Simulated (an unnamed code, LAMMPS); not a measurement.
# Glassy 85SiO2-15Na2O (mol %) (141 atoms): cheaper and dearer calculations compared, part 3 of 4

One fixed geometry of glassy 85SiO2-15Na2O (mol %) (141 atoms) is solved on a ladder of settings. A setting counts as converged where the r.m.s. difference of forces stays under 1 % of the r.m.s. force.

unnamed code; Kohn-Sham DFT, PBE, PAW (set soft_2), plane waves.

The cell: 40 Si, 14 Na and 87 O. The quench rate of 100 K/ps far exceeds what a furnace or splat quench reaches. The starting topology of bonds comes from the classical model. Only the Γ point is sampled in the main run, in a cell whose shortest periodic width is 12 Å.

So far. Step 9 (Functional RPBE): Forces differ from the reference by 67 meV/Å r.m.s., 4.5 % of their size; the pressure by +3.0 GPa and the gap by +0.092 eV. Step 10 (Support functions medium): Forces differ from the reference by 0.55 meV/Å r.m.s., 0.037 % of their size, well within a tolerance of 1 %; the energy by -4.6 meV/atom. It took 1.8 min and 14 cycles; the reference's time can't be set against it, since the two runs asked for unlike analyses.

### 11. Functional revPBE

This functional strengthens the gradient correction of exchange, which tends to weaken binding against PBE.

This step: Kohn-Sham DFT, revPBE, PAW (set soft_2), plane waves (unnamed code).

Contents of input.yaml:

```yaml
crystal:
  lattice:
    - [12.48396, 0.0, 0.0]
    - [0.0, 12.48396, 0.0]
    - [0.0, 0.0, 12.48396]
  atoms:
    [... the 141 atom lines of step 3 ...]
kpoints:
  mp_grid: { grid: [1, 1, 1] }
hamiltonian:
  xc: revpbe
scf:
  occupations: { method: fixed }
output:
  forces: true
  stress: true
  populations: true
  dos:
    method: { smearing: { sigma: 0.08 } }
    de: 0.1
    projected: { site_lists: { Na: [Na], O: [O], Si: [Si] } }
  eigenvalues: true
```

On the command line:

```sh
$ dft run input.yaml --threads 4 --pin off --max-ram 15872MiB --backend cpu --events-out ev --progress --plain --runs-dir out
```

Numbers of over 12 decimals in the logs are rounded to 6 here.

Output:

```text
[...]
Crystal: 141 atoms, lattice volume = 1945.616 Å³
Basis set: ecut = 420 eV, 38089 PW (Γ), exchange–correlation on 180×180×180 points (8 copies of the dense FFT grid, shifted against one another)
Bands: 545, of which v1, the nominal top of the filled ones, is band 404 counted from 1 (403 counted from 0)
Symmetry: 1 space group operations
[...]
k-points: 1
[...]
SCF iter   1: F=—  HF=-95969.578432 eV  |F-HF|=—  |Δ(HF+E_count)|=         —  Δρ=3.81e-3  dr2=4.25e-1  ethr=1.77e-3  ⟨swp⟩=4.0  Hψ=2109  notcnv=0  defer=138
[...]
SCF iter   9: F=—  HF=-95969.496733 eV  |F-HF|=—  |Δ(HF+E_count)|=   1.07e-6  Δρ=3.30e-6  dr2=2.00e-7  ethr=2.44e-10  ⟨swp⟩=2.0  Hψ=770  notcnv=0  defer=134
SCF iter  10: F=-95969.496733 eV  HF=-95969.496733 eV  |F-HF|=1.52e-8  |Δ(HF+E_count)|=   2.34e-7  Δρ=1.73e-6  dr2=5.13e-8  ethr=1.24e-11  ⟨swp⟩=17.0  Hψ=3645  notcnv=0
SCF 1 converged in 10 iterations: F = -95969.496733 eV  dr2 = 5.13e-8
[...]
SCF converged after 10 iterations
Free energy (F): -95969.496733 eV
[...]
Internal energy: -95969.496733 eV  (E = F + TS)
E sigma→0 (E₀):  -95969.496733 eV
Fermi energy:    4.781602 eV
[...]
Σ components = -95969.496733   (vs F -95969.496733, Δ=0.00e0)
--- Forces (eV/Å), atoms counted from 1 ---
  atom   1  Si     0.93281179     3.95985176     3.20069549
  atom   2  Si    -0.18637552    -3.60745296     0.99058956
  atom   3  Si     0.48898532    -1.97937630     0.96788897
  atom   4  Si     0.11872409     0.96383627    -0.37173370
[...]
atom 141  O     -0.34790757    -0.03364339    -0.44332347
  max |Σ_I F_I| component: 1.26e-4 eV/Å
--- Stress (GPa, compression-positive) ---
        7.636302       2.296362      -0.891323
        2.296362       6.975980       0.447638
       -0.891322       0.447638       8.019117
  P = ⅓ Tr σ = 7.5438 GPa (75.438 kbar)
--- Band table (eV) ---
[...]
--- Löwdin populations: 141 sites ---
  site symbol       q [e]
     0     Si      2.1998
     1     Si      2.1891
     2     Si      2.2067
[...]
140      O      6.8086
  spilling = 0.011544 (of n_electrons = 808.000000)
```

It took 17 s on 4 threads of AMD EPYC 9R45, shared host; peak memory 3 GiB.

Forces differ from the reference by 48 meV/Å r.m.s., 3.3 % of their size; the pressure by +2.3 GPa and the gap by +0.15 eV.

### 12. A changed input

A doubtful change is made on purpose, to see how the program answers.

This step: Kohn-Sham DFT, PBE, PAW (set soft_2), plane waves (unnamed code).

input.yaml, the sections that differ from step 11:

```yaml
hamiltonian:
  xc: pbe
scf:
  occupations: { method: fixed }
  mixing: { algorithm: anderson, beta: 0.001, ndim: 1 }
  max_iter: 50
output:
  forces: true
# crystal, kpoints: as in step 11
```

Output:

```text
Engine: dft, x86_64-unknown-linux-gnu
Pseudopotentials: kind: paw
Pseudopotential: Si, paw, valence charge 4, recommended cutoff 420 eV (normal), Si.paw
Pseudopotential: Na, paw, valence charge 9, recommended cutoff 420 eV (normal), Na.paw
Pseudopotential: O, paw, valence charge 6, recommended cutoff 420 eV (normal), O.paw
Functional definition: PBE
  parameter kappa = 0.804
  parameter beta = 0.066725
  exchange = pbe_x(kappa = kappa, mu = beta*pi^2/3)
  correlation = pbe_c(beta = beta)
Crystal: 141 atoms, lattice volume = 1945.616 Å³
Basis set: ecut = 420 eV, 38089 PW (Γ), exchange–correlation on 180×180×180 points (8 copies of the dense FFT grid, shifted against one another)
Bands: 545, of which v1, the nominal top of the filled ones, is band 404 counted from 1 (403 counted from 0)
Symmetry: 1 space group operations
Space group: P1 (ITA 1), of the structure as read, at distance tolerance 1.2e-4 Å
k-points: 1
Non-local potential: Si, projectors of the file, l = 0: 2, l = 1: 2, l = 2: 2
Non-local potential: Na, projectors of the file, l = 0: 3, l = 1: 2, l = 2: 1
Non-local potential: O, projectors of the file, l = 0: 2, l = 1: 2, l = 2: 1
PAW form: soft (Blöchl's): semilocal exchange-correlation on the pseudo side does not see the compensation charge
PAW one-centre angular grid: Si, 110 points (default); XC on 64 Gauss nodes
PAW one-centre angular grid: Na, 110 points (default); XC on 64 Gauss nodes
PAW one-centre angular grid: O, 110 points (default); XC on 64 Gauss nodes
Initial density: superposition of atomic densities (neutral atoms: chi_scale 0, normalization atom), corrected by the library's trained network
Initial wavefunctions: pseudopotential atomic-orbital guess
Functional: x = pbe(κ = 0.804, μ = 0.219515), c = pbe(β = 0.066725)
SCF iter   1: F=—  HF=-95743.739197 eV  |F-HF|=—  |Δ(HF+E_count)|=         —  Δρ=2.47e-3  dr2=2.44e-1  ethr=1.77e-3  ⟨swp⟩=5.0  Hψ=1881  notcnv=0  defer=139
preconditioner: auto → Resta (q_TF=auto, 2.357 Å⁻¹)  ε∞=2.8  [insulator: Δε(μ)=2.521 eV  Ē_g=17.697 eV  n_scr=436 (ndim 1)  ℏωp=23.5 eV  f_vac=0.178  ε∞_Penn≈2.8]
SCF iter   2: F=—  HF=-95743.734035 eV  |F-HF|=—  |Δ(HF+E_count)|=   5.16e-3  Δρ=2.48e-3  dr2=2.43e-1  ethr=3.01e-5  ⟨swp⟩=2.0  Hψ=742  notcnv=0  defer=139
SCF iter   3: F=—  HF=-95743.734056 eV  |F-HF|=—  |Δ(HF+E_count)|=   2.06e-5  Δρ=2.47e-3  dr2=2.42e-1  ethr=3.00e-5  ⟨swp⟩=1.0  Hψ=413  notcnv=0  defer=124
automatic band count: iteration 3 solves 531 bands in place of 545: the levels show a gap, and the empty bands left out lie too high to hold charge; the band table lists the bands solved (type scf.n_extra_bands for more)
SCF iter   4: F=—  HF=-95743.733890 eV  |F-HF|=—  |Δ(HF+E_count)|=   1.65e-4  Δρ=2.47e-3  dr2=2.41e-1  ethr=2.99e-5  ⟨swp⟩=1.0  Hψ=413  notcnv=0  defer=118
SCF iter   5: F=—  HF=-95743.733751 eV  |F-HF|=—  |Δ(HF+E_count)|=   1.39e-4  Δρ=2.47e-3  dr2=2.41e-1  ethr=2.99e-5  ⟨swp⟩=1.0  Hψ=413  notcnv=0  defer=118
SCF iter   6: F=—  HF=-95743.733586 eV  |F-HF|=—  |Δ(HF+E_count)|=   1.65e-4  Δρ=2.46e-3  dr2=2.40e-1  ethr=2.98e-5  ⟨swp⟩=1.0  Hψ=413  notcnv=0  defer=118
SCF iter   7: F=—  HF=-95743.733467 eV  |F-HF|=—  |Δ(HF+E_count)|=   1.19e-4  Δρ=2.46e-3  dr2=2.39e-1  ethr=2.97e-5  ⟨swp⟩=1.0  Hψ=413  notcnv=0  defer=118
SCF iter   8: F=—  HF=-95743.733320 eV  |F-HF|=—  |Δ(HF+E_count)|=   1.48e-4  Δρ=2.45e-3  dr2=2.39e-1  ethr=2.96e-5  ⟨swp⟩=1.0  Hψ=413  notcnv=0  defer=118
SCF iter   9: F=—  HF=-95743.733175 eV  |F-HF|=—  |Δ(HF+E_count)|=   1.45e-4  Δρ=2.45e-3  dr2=2.38e-1  ethr=2.95e-5  ⟨swp⟩=1.0  Hψ=413  notcnv=0  defer=118
SCF iter  10: F=—  HF=-95743.733012 eV  |F-HF|=—  |Δ(HF+E_count)|=   1.63e-4  Δρ=2.44e-3  dr2=2.38e-1  ethr=2.95e-5  ⟨swp⟩=1.0  Hψ=413  notcnv=0  defer=118
[...]
SCF iter  27: F=—  HF=-95743.730621 eV  |F-HF|=—  |Δ(HF+E_count)|=   1.19e-4  Δρ=2.38e-3  dr2=2.27e-1  ethr=2.82e-5  ⟨swp⟩=1.0  Hψ=413  notcnv=0  defer=118
SCF iter  28: F=—  HF=-95743.730481 eV  |F-HF|=—  |Δ(HF+E_count)|=   1.40e-4  Δρ=2.37e-3  dr2=2.27e-1  ethr=2.81e-5  ⟨swp⟩=1.0  Hψ=413  notcnv=0  defer=118
SCF iter  29: F=—  HF=-95743.730347 eV  |F-HF|=—  |Δ(HF+E_count)|=   1.34e-4  Δρ=2.37e-3  dr2=2.26e-1  ethr=2.81e-5  ⟨swp⟩=1.0  Hψ=413  notcnv=0  defer=118
SCF iter  30: F=—  HF=-95743.730206 eV  |F-HF|=—  |Δ(HF+E_count)|=   1.41e-4  Δρ=2.37e-3  dr2=2.26e-1  ethr=2.80e-5  ⟨swp⟩=1.0  Hψ=413  notcnv=0  defer=118
SCF iter  31: F=—  HF=-95743.734845 eV  |F-HF|=—  |Δ(HF+E_count)|=   4.64e-3  Δρ=2.36e-3  dr2=2.25e-1  ethr=1.24e-7  ⟨swp⟩=1.0  Hψ=1258  notcnv=0
Mixer restart at iter 31: flushing history
automatic band count: iteration 31 solves 545 bands in place of 531: the mixing has stalled, and the SCF is to minimise its free energy, so it keeps every band
iteration 31: the SCF's residuals had fallen too slowly under its mixing. It goes on by minimising its free energy, and can end on another state than longer mixing would; under `scf.algorithm: density_mixing` no SCF does so, but by `scf.convergence.dm_fallback`
SCF iter  32: F=—  HF=-95743.702986 eV  |F-HF|=—  |Δ(HF+E_count)|=   3.19e-2  Δρ=1.34e-3  dr2=4.82e-2  ethr=1.24e-7  ⟨swp⟩=75.0  Hψ=5148  notcnv=0
SCF iter  33: F=—  HF=-95743.687453 eV  |F-HF|=—  |Δ(HF+E_count)|=   1.55e-2  Δρ=3.98e-4  dr2=2.91e-3  ethr=1.24e-7  ⟨swp⟩=37.0  Hψ=3486  notcnv=0
SCF iter  34: F=—  HF=-95743.686636 eV  |F-HF|=—  |Δ(HF+E_count)|=   8.17e-4  Δρ=7.58e-5  dr2=1.23e-4  ethr=1.24e-7  ⟨swp⟩=23.0  Hψ=2318  notcnv=0
SCF iter  35: F=—  HF=-95743.686597 eV  |F-HF|=—  |Δ(HF+E_count)|=   3.93e-5  Δρ=1.36e-5  dr2=4.99e-6  ethr=1.52e-8  ⟨swp⟩=12.0  Hψ=2044  notcnv=0
```

It took 62 s on 4 threads; peak memory 3.3 GiB.

Residual by cycle:

cycle, log10 residual and a bar from the least value:
```
        1       -0.6 ##############################
        4       -0.6 ##############################
        7       -0.6 ##############################
       10       -0.6 ##############################
       13       -0.6 ##############################
       16       -0.6 ##############################
       20       -0.6 ##############################
       23       -0.6 ##############################
       26       -0.6 ##############################
       29       -0.6 ##############################
       32       -1.3 #########################
       35       -5.3
```

The run was cut off at its time limit.

After 35 cycles the residual stands at 5.0e-6.

The change made on purpose: scf.mixing.algorithm = "anderson", scf.mixing.beta = 0.001 and scf.mixing.ndim = 1.

### 13. Other settings

Changed here: scf.lower_state_search = "off" and scf.occupations.method = "tetrahedron".

input.yaml, the sections that differ from step 12:

```yaml
scf:
  occupations: { method: tetrahedron }
  lower_state_search: "off"
output:
  forces: true
  stress: true
  populations: intrinsic
  dos:
    method: { smearing: { sigma: 0.15 } }
    de: 0.1
    projected: { site_lists: { Na: [Na], O: [O], Si: [Si] } }
  eigenvalues: true
# crystal, kpoints, hamiltonian: as in step 12
```

Output:

```text
Warning: scf.occupations.method: one k-point leaves the tetrahedra no width, so the bands are filled by fermi_dirac at 0.0002 eV. In a gap the Fermi level, from which typed energy windows count, stands in the middle, and a product that sums over its own mesh keeps the tetrahedra and counts from the valence top. [...]
[...]
Crystal: 141 atoms, lattice volume = 1945.616 Å³
Basis set: ecut = 420 eV, 38089 PW (Γ), exchange–correlation on 180×180×180 points (8 copies of the dense FFT grid, shifted against one another)
Bands: 545, of which v1, the nominal top of the filled ones, is band 404 counted from 1 (403 counted from 0)
Symmetry: 1 space group operations
[...]
k-points: 1
[...]
SCF iter   1: F=—  HF=-95743.711273 eV  |F-HF|=—  |Δ(HF+E_count)|=         —  Δρ=2.46e-3  dr2=2.42e-1  ethr=1.77e-3  ⟨swp⟩=6.0  Hψ=2363  notcnv=0  defer=70
[...]
SCF iter   9: F=—  HF=-95743.686595 eV  |F-HF|=—  |Δ(HF+E_count)|=   1.52e-7  Δρ=3.02e-6  dr2=1.75e-7  ethr=3.03e-10  ⟨swp⟩=2.0  Hψ=700  notcnv=0  defer=132
SCF iter  10: F=-95743.686595 eV  HF=-95743.686595 eV  |F-HF|=1.11e-8  |Δ(HF+E_count)|=   1.08e-7  Δρ=1.45e-6  dr2=3.86e-8  ethr=1.24e-11  ⟨swp⟩=16.0  Hψ=3227  notcnv=0
SCF 1 converged in 10 iterations: F = -95743.686595 eV  dr2 = 3.86e-8
[...]
SCF converged after 10 iterations
Free energy (F): -95743.686595 eV
[...]
Internal energy: -95743.686595 eV  (E = F + TS)
E sigma→0 (E₀):  -95743.686595 eV
Fermi energy:    5.633119 eV
[...]
Σ components = -95743.686595   (vs F -95743.686595, Δ=0.00e0)
--- Forces (eV/Å), atoms counted from 1 ---
  atom   1  Si     0.92380553     3.92547095     3.17206127
  atom   2  Si    -0.20644884    -3.57711677     0.98389283
  atom   3  Si     0.49997402    -1.96353154     0.96644669
  atom   4  Si     0.12456262     0.93666169    -0.37913281
[...]
atom 141  O     -0.25746264     0.05089442    -0.46290483
  max |Σ_I F_I| component: 8.36e-5 eV/Å
--- Stress (GPa, compression-positive) ---
        5.315886       2.286690      -0.918393
        2.286690       4.637243       0.441808
       -0.918392       0.441808       5.703514
  P = ⅓ Tr σ = 5.2189 GPa (52.189 kbar)
--- Band table (eV) ---
[...]
--- intrinsic populations: 141 sites ---
  site symbol       q [e]
     0     Si      2.2335
     1     Si      2.2230
     2     Si      2.2390
[...]
140      O      6.8972
  spilling = 0.000000 (of n_electrons = 808.000000)
```

The job ended after 17 s (4 threads; peak memory 3.1 GiB; 63 s of CPU time).

Notices of the run: tetrahedra set aside.

The program set the tetrahedra aside and kept another filling, so they aren't tested. Forces differ from the reference by 0.003 meV/Å r.m.s., 2.0e-4 % of their size.

### 14. Cost against change

Each row is set against the plane-wave reference (Kohn-Sham DFT, PBE, PAW (set soft_2), plane waves; r.m.s. force component 1.47 eV/Å). Energies are set beside the reference only for runs with its functional, potentials and electron count. The program adds a Pulay correction for the finite basis to its stress, so pressure follows the cutoff otherwise than in a code without one. Times are for 4 threads of AMD EPYC 9R45, shared host. The reference's time includes ELF and grids, which some other runs skip.

```
                                                                      run  Δ force, r.m.s. (meV/Å)  share of r.m.s. force (%)  Δ energy (meV/atom)  Δ pressure (GPa)  Δ gap (eV)  cycles     time  host memory (GiB)
                                                                reference                        -                          -                    -                 -           -      10     19 s                3.0
                                                            cutoff 500 eV                    0.501                      0.034                -3.06            0.0129      9.0e-4      10     20 s                3.7
                                                             k-mesh 2×2×2                     1.08                     0.0732              -0.0799                 0      0.0049      10  2.8 min                 11
                                                            accuracy high                     0.01                     7.0e-4                    0                 0           0      12     19 s                3.1
                                              own harder PAW set (930 eV)                     7.03                      0.477                    -           -0.0739      0.0039      13     60 s                9.0
                                                          functional PBE0                      173                       11.8                    -             -4.53        2.27      19  5.1 min                8.3
                                                          functional RPBE                     66.9                       4.54                    -              2.97      0.0919      10     17 s                3.0
                                                 support functions medium                    0.552                     0.0375                -4.62            0.0028      1.0e-4      14  1.8 min                4.5
                                                        functional revPBE                     48.1                       3.27                    -              2.32       0.146      10     17 s                3.0
scf.lower_state_search = "off" and scf.occupations.method = "tetrahedron"                    0.003                     2.0e-4                    0                 0           0      10     17 s                3.1
```

[end of part 3 of 4]

[Logs are printed without paths, hosts, clocks, repeated set-up lines and the standing remarks that a program may print on its own settings, such as how far it seeks lower states.]

[Hosts, paths, dates, database ids (printed as entryN), source tags and the programs' standing remarks are cut or masked in the printed files.]
